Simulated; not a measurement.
Entries from a set of simulations; values are calculated unless marked as measured.

```
λ, α²F and ρ(T) of BaAgGe in the AlB2 type
1.0
     4.66021    0.00000    0.00000
    -2.33011    4.03586    0.00000
     0.00000    0.00000    4.65662
Ba Ge Ag
1 1 1
Direct
  0.00000 0.00000 0.00000
  0.33333 0.66667 0.50000
  0.66667 0.33333 0.50000
# method: DFT PBE, scalar-relativistic, plane waves, PAW; PAW set soft_1
# program: unnamed code
# settings of one run: cutoff 420 eV, 6×6×6 k-mesh, Methfessel-Paxton occupations, smearing width 0.2 eV, 12×12×8 scattering mesh, 3×3×2 q-mesh, PAW set soft 1
# cost: 9 runs, 36 min in all on 4 threads of Arm Neoverse V1, shared host (the runs of this entry)
# notes: The structure was built from a prototype and need not be the compound’s stable phase. The program’s warnings: eigensolver not converged. The resistivity is not converged: the component that moves most changes by 34 % between the two finest meshes at 300 K. The structure is a hand-built model. At 800 K the mean free path from ρℓ/ρ falls to about 0.47 nm in the direction where it is shortest, a few atomic spacings, where real metals begin to saturate below the Boltzmann values. In the run quoted no mode is imaginary at the wavevectors of the 3×3×2 mesh; wavevectors off that mesh are interpolated. [rest of the remark cut]
# run: PBE, q 3×3×2, k 6×6×6, scattering 12×12×8
# coupling constant λ: 0.853
# log mean phonon energy ħω_log: 8.41 meV
# states at the Fermi level: 1.46 states/eV/spin/cell
# resistivity at 300 K: 67, 67, 142 μΩ cm (xx, yy, zz)
# Drude plasma energy: 3.73, 3.73, 3.02 eV (xx, yy, zz)
# resistivity times mean free path: 19.9, 19.9, 15.8 × 10⁻¹⁶ Ω m² (xx, yy, zz)
# Hall coefficient at 300 K: 68, 68, 118 (field along x, y, z) × 10⁻¹¹ m³/C
# change between its two finest scattering meshes: λ 21 %, resistivity at 300 K 34 %
# time of that run: 14 min
```

[Logs are printed without paths, hosts, clocks, repeated set-up lines and the standing remarks that a program may print on its own settings, such as how far it seeks lower states.]

[Hosts, paths, dates, database ids (printed as entryN), source tags and the programs' standing remarks are cut or masked in the printed files.]
